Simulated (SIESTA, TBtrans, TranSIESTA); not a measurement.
# Green-function transport: two Al(111) faces with their outer planes 2.6 Å apart, first of a series, part 2 of 2

Aim: the trend of the conductance over a series that starts from two Al(111) faces with their outer planes 2.6 Å apart. The current runs along the third cell vector; the first and last atoms are layers of the leads.

SIESTA 5.4.2, TranSIESTA 5.4.2 and TBtrans 5.4.2; PBE, numerical atomic orbitals (DZP), PseudoDojo norm-conserving files converted to PSML; Green functions with half-infinite leads (the session's first sound run).

So far, conductance (G₀): step 4 (T(E) at 0 V, case gap 2.6 Å) 1.25; step 6 (another cell, case gap 3.1 Å) 0.893; step 8 (another cell, case gap 3.6 Å) 0.550; step 10 (another cell, case gap 4.1 Å) 0.299.

## (11) Self-consistent junction, 0 V, case gap 4.6 Å

This step: PBE, numerical atomic orbitals (DZP), PseudoDojo norm-conserving files converted to PSML; open system by non-equilibrium Green functions (TranSIESTA 5.4.2).

Changed here: gap 4.6 Å.

DEV.fdf reads:

```
SystemLabel DEV
NumberOfAtoms 12
NumberOfSpecies 1
%block ChemicalSpeciesLabel
  1 13 Al
%endblock ChemicalSpeciesLabel
LatticeConstant 1.0 Ang
%block LatticeVectors
  2.856711 0.000000 0.000000
  1.428356 2.473985 0.000000
  0.000000 0.000000 30.257446
%endblock LatticeVectors
AtomicCoordinatesFormat Ang
%block AtomicCoordinatesAndAtomicSpecies
  0.000000 0.000000 1.166248 1
  1.428356 0.824662 3.498743 1
  2.856711 1.649323 5.831238 1
  0.000000 0.000000 8.163733 1
  1.428356 0.824662 10.496228 1
  2.856711 1.649323 12.828723 1
  0.000000 0.000000 17.428723 1
  1.428356 0.824662 19.761218 1
  2.856711 1.649323 22.093713 1
  0.000000 0.000000 24.426208 1
  1.428356 0.824662 26.758703 1
  2.856711 1.649323 29.091198 1
%endblock AtomicCoordinatesAndAtomicSpecies
XC.Functional GGA
XC.Authors PBE
PAO.BasisSize DZP
PAO.EnergyShift 0.01 Ry
PAO.SplitNorm 0.15
Mesh.Cutoff 250 Ry
ElectronicTemperature 300 K
Spin non-polarized
MaxSCFIterations 200
SCF.MustConverge true
SCF.DM.Tolerance 0.002
SCF.H.Tolerance 0.03 eV
TS.SCF.DM.Tolerance 0.0001
TS.SCF.H.Tolerance 2.205e-04 Ry
SCF.Mixer.Method Pulay
SCF.Mixer.Weight 0.05
SCF.Mixer.History 10
WriteMullikenPop 1
%block kgrid.MonkhorstPack
  10 0 0 0.0
  0 10 0 0.0
  0 0 2 0.0
%endblock kgrid.MonkhorstPack
%block TS.Elecs
  Left
  Right
%endblock TS.Elecs
%block TS.Elec.Left
  HS ELEC.TSHS
  DM-init bulk
  chemical-potential Left
  semi-inf-direction -A3
  electrode-position 1
  bulk true
  Eta 0.0001 eV
  Out-of-core true
  tbt.Out-of-core false
%endblock TS.Elec.Left
%block TS.Elec.Right
  HS ELEC.TSHS
  DM-init bulk
  chemical-potential Right
  semi-inf-direction +A3
  electrode-position end -1
  bulk true
  Eta 0.0001 eV
  Out-of-core true
  tbt.Out-of-core false
%endblock TS.Elec.Right
%block TS.ChemPots
  Left
  Right
%endblock TS.ChemPots
%block TS.ChemPot.Left
  mu V/2
  contour.eq
    begin
      C-Left
      T-Left
    end
%endblock TS.ChemPot.Left
%block TS.Contour.C-Left
  part circle
  from -30.0 eV + V/2 to -10 kT + V/2
  points 25
  method g-legendre
%endblock TS.Contour.C-Left
%block TS.Contour.T-Left
  part tail
  from prev to inf
  points 10
  method g-fermi
%endblock TS.Contour.T-Left
%block TS.ChemPot.Right
  mu -V/2
  contour.eq
    begin
      C-Right
      T-Right
    end
%endblock TS.ChemPot.Right
%block TS.Contour.C-Right
  part circle
  from -30.0 eV - V/2 to -10 kT - V/2
  points 25
  method g-legendre
%endblock TS.Contour.C-Right
%block TS.Contour.T-Right
  part tail
  from prev to inf
  points 10
  method g-fermi
%endblock TS.Contour.T-Right
TS.Elecs.Neglect.Principal true
TS.Contours.Eq.Pole 2.5 eV
%block TS.Contours.nEq
  neq
%endblock TS.Contours.nEq
%block TS.Contour.nEq.neq
  part line
  from -|V|/2 - 5 kT to |V|/2 + 5 kT
  delta 0.02 eV
  method mid-rule
%endblock TS.Contour.nEq.neq
Diag.ParallelOverK true
SaveElectrostaticPotential true
DM.UseSaveDM true
SolutionMethod transiesta
TS.Voltage 0 eV
TS.SCF.dQ.Converge false
TS.Contours.nEq.Eta 0.005 eV
```

The run is started by

```
> OMP_NUM_THREADS=1 mpirun -n 4 siesta DEV.fdf > s4.scf0.out
```

Elapsed: 83 s, on 4 MPI ranks of Arm Neoverse V2, shared host; peak memory 0.95 GiB.

The open region is not held to a fixed charge; it ends 2.5e-4 electron under neutrality, which is small.

## (12) Transmission at zero bias, case gap 4.6 Å

This step: PBE, numerical atomic orbitals (DZP), PseudoDojo norm-conserving files converted to PSML; open system by non-equilibrium Green functions (TBtrans 5.4.2).

TBT.fdf reads:

```
TS.Voltage 0 eV
%block TBT.k
  18 0 0 0.0
  0 18 0 0.0
  0 0 1 0.0
%endblock TBT.k
%block TBT.Contour.line
  from -1.02 eV to 1.02 eV
  delta 0.04 eV
  method mid-rule
%endblock TBT.Contour.line
TBT.T.Bulk true
TBT.DOS.Gf true
TBT.T.Eig 0
TBT.Elecs.Eta 0.0001 eV
%include DEV.fdf
```

The run is started by

```
> OMP_NUM_THREADS=1 mpirun -n 4 tbtrans TBT.fdf > s4.tbt0.out
```

The job ended after 22 s (4 MPI ranks; peak memory 0.21 GiB).

One spin. Table of transmission by energy, zero at the Fermi level:

| energy (eV) | transmission |
| --- | --- |
| -1.000 | 0.0921 |
| -0.960 | 0.0955 |
| -0.880 | 0.115 |
| -0.840 | 0.119 |
| -0.800 | 0.120 |
| -0.720 | 0.120 |
| -0.680 | 0.135 |
| -0.640 | 0.146 |
| -0.560 | 0.151 |
| -0.520 | 0.135 |
| -0.440 | 0.119 |
| -0.400 | 0.126 |
| -0.360 | 0.119 |
| -0.280 | 0.120 |
| -0.240 | 0.123 |
| -0.200 | 0.126 |
| -0.120 | 0.132 |
| -0.080 | 0.135 |
| -0.040 | 0.136 |
| 0.000 | 0.137 |
| 0.040 | 0.145 |
| 0.080 | 0.141 |
| 0.120 | 0.147 |
| 0.200 | 0.152 |
| 0.240 | 0.157 |
| 0.280 | 0.161 |
| 0.360 | 0.169 |
| 0.400 | 0.174 |
| 0.440 | 0.180 |
| 0.520 | 0.190 |
| 0.560 | 0.195 |
| 0.640 | 0.198 |
| 0.680 | 0.194 |
| 0.720 | 0.194 |
| 0.800 | 0.198 |
| 0.840 | 0.199 |
| 0.880 | 0.200 |
| 0.960 | 0.222 |
| 1.000 | 0.212 |

The conductance is 0.139 G0, 0.11 times that of the case gap 2.6 Å. Per area that is a resistance of 0.00656 Ω µm², or 5.88 fΩ m² once the contact resistance of the lead's 1.330 channels (thermal mean) is taken off.

## (13) Self-consistent junction, 0 V, case gap 5.2 Å

This step: PBE, numerical atomic orbitals (DZP), PseudoDojo norm-conserving files converted to PSML; open system by non-equilibrium Green functions (TranSIESTA 5.4.2).

Changed here: gap 5.2 Å.

Edit DEV.fdf of step 11 so:

```diff
@@ -10,3 +10,3 @@
   1.428356 2.473985 0.000000
-  0.000000 0.000000 30.257446
+  0.000000 0.000000 30.857446
 %endblock LatticeVectors
@@ -20,8 +20,8 @@
   2.856711 1.649323 12.828723 1
-  0.000000 0.000000 17.428723 1
-  1.428356 0.824662 19.761218 1
-  2.856711 1.649323 22.093713 1
-  0.000000 0.000000 24.426208 1
-  1.428356 0.824662 26.758703 1
-  2.856711 1.649323 29.091198 1
+  0.000000 0.000000 18.028723 1
+  1.428356 0.824662 20.361218 1
+  2.856711 1.649323 22.693713 1
+  0.000000 0.000000 25.026208 1
+  1.428356 0.824662 27.358703 1
+  2.856711 1.649323 29.691198 1
 %endblock AtomicCoordinatesAndAtomicSpecies
```

The run is started by

```
> OMP_NUM_THREADS=1 mpirun -n 4 siesta DEV.fdf > s5.scf0.out
```

Elapsed: 74 s, on 4 MPI ranks; peak memory 0.95 GiB.

The open region is not held to a fixed charge; it ends 4.1e-4 electron under neutrality, which is small.

## (14) Transmission at zero bias, case gap 5.2 Å

This step: PBE, numerical atomic orbitals (DZP), PseudoDojo norm-conserving files converted to PSML; open system by non-equilibrium Green functions (TBtrans 5.4.2).

TBT.fdf is that of step 12.

The run is started by

```
> OMP_NUM_THREADS=1 mpirun -n 4 tbtrans TBT.fdf > s5.tbt0.out
```

The job ended after 22 s (4 MPI ranks; peak memory 0.22 GiB).

One spin. Transmission against energy, zero at the Fermi level:

```csv
energy (eV),transmission
-1.000,0.0264
-0.920,0.0290
-0.880,0.0329
-0.800,0.0457
-0.720,0.0345
-0.640,0.0553
-0.600,0.0638
-0.520,0.0394
-0.480,0.0453
-0.440,0.0429
-0.360,0.0393
-0.320,0.0400
-0.240,0.0420
-0.160,0.0445
-0.120,0.0818
-0.040,0.0487
0.000,0.0495
0.040,0.0505
0.120,0.0533
0.160,0.0568
0.240,0.0583
0.320,0.0621
0.360,0.0640
0.440,0.0688
0.520,0.0738
0.600,0.0812
0.640,0.0795
0.720,0.0798
0.800,0.0827
0.880,0.0853
0.920,0.0868
1.000,0.100
```

The conductance is 0.0507 G0, 0.040 times that of the case gap 2.6 Å. Per area that is a resistance of 0.0180 Ω µm².

## (15) The series together

Results by setting:

```csv
case,conductance (G₀)
gap 2.6 Å,1.251
gap 3.1 Å,0.8935
gap 3.6 Å,0.5498
gap 4.1 Å,0.2993
gap 4.6 Å,0.1390
gap 5.2 Å,0.05066
```

The runs together. Table of transmission by energy, zero at the Fermi level:

| energy (eV) | gap 2.6 Å | gap 3.1 Å | gap 3.6 Å | gap 4.1 Å | gap 4.6 Å | gap 5.2 Å |
| --- | --- | --- | --- | --- | --- | --- |
| -1.000 | 1.18 | 0.873 | 0.509 | 0.234 | 0.0921 | 0.0264 |
| -0.840 | 1.17 | 0.907 | 0.529 | 0.259 | 0.119 | 0.0432 |
| -0.720 | 1.21 | 0.904 | 0.546 | 0.300 | 0.120 | 0.0345 |
| -0.680 | 1.22 | 0.899 | 0.551 | 0.290 | 0.135 | 0.0389 |
| -0.560 | 1.18 | 0.884 | 0.568 | 0.308 | 0.151 | 0.0471 |
| -0.440 | 1.17 | 0.886 | 0.556 | 0.271 | 0.119 | 0.0429 |
| -0.280 | 1.19 | 0.845 | 0.504 | 0.262 | 0.120 | 0.0407 |
| -0.160 | 1.21 | 0.856 | 0.524 | 0.275 | 0.129 | 0.0445 |
| -0.040 | 1.28 | 0.902 | 0.548 | 0.325 | 0.136 | 0.0487 |
| 0.000 | 1.23 | 0.885 | 0.548 | 0.291 | 0.137 | 0.0495 |
| 0.160 | 1.30 | 0.925 | 0.563 | 0.307 | 0.148 | 0.0568 |
| 0.280 | 1.34 | 0.953 | 0.589 | 0.327 | 0.161 | 0.0602 |
| 0.440 | 1.39 | 0.974 | 0.617 | 0.354 | 0.180 | 0.0688 |
| 0.560 | 1.41 | 1.00 | 0.628 | 0.369 | 0.195 | 0.0782 |
| 0.640 | 1.42 | 1.02 | 0.636 | 0.375 | 0.198 | 0.0795 |
| 0.720 | 1.37 | 1.02 | 0.627 | 0.368 | 0.194 | 0.0798 |
| 0.840 | 1.44 | 1.07 | 0.667 | 0.377 | 0.199 | 0.0838 |
| 0.920 | 1.47 | 1.09 | 0.688 | 0.386 | 0.203 | 0.0868 |
| 1.000 | 1.44 | 1.09 | 0.709 | 0.391 | 0.212 | 0.100 |

## (16) The series

This step: conductance over a series of junctions (SIESTA post-processed).

The members are gathered to read the trend.

Conductance against gap:

| gap (Å) | conductance (G0 = 2e²/h, a cell) |
| --- | --- |
| 2.60 | 1.25 |
| 3.10 | 0.893 |
| 3.60 | 0.550 |
| 4.10 | 0.299 |
| 4.60 | 0.139 |
| 5.20 | 0.0507 |

## (17) What came out

```yaml
conductance_gap_2p6_a: 1.25 G₀
conductance_gap_5p2_a: 0.0507 G₀
```

In words: The conductance goes from 1.25 to 0.0507 G0 as the gap goes from 2.6 to 5.2 Å, falling at every step. The slope over the last step, 1.68 per Å, answers to an apparent barrier (β/1.025)² of 2.7 eV; the slopes between members are 0.67, 0.97, 1.2, 1.5, 1.7 per Å, so the figure is rough. In the case gap 2.6 Å the junction passes 94 % of what the lead's channels allow, close to ballistic. The geometry stands as built, unrelaxed. The transverse mesh and the energy step were not refined, so the conductance is not shown to be converged. TranSIESTA warns that the electrodes have fewer than the 20 k-points along the current that it recommends. Of the session's 19 records, 5 are not shown: repeated electrode runs and relaxations, cycles of the same form as earlier ones, some side tests of settings, or summaries that rest on unsound runs.

[Logs are printed without paths, hosts, clocks, repeated set-up lines and the standing remarks that a program may print on its own settings, such as how far it seeks lower states.]

[Hosts, paths, dates, database ids (printed as entryN), source tags and the programs' standing remarks are cut or masked in the printed files.]
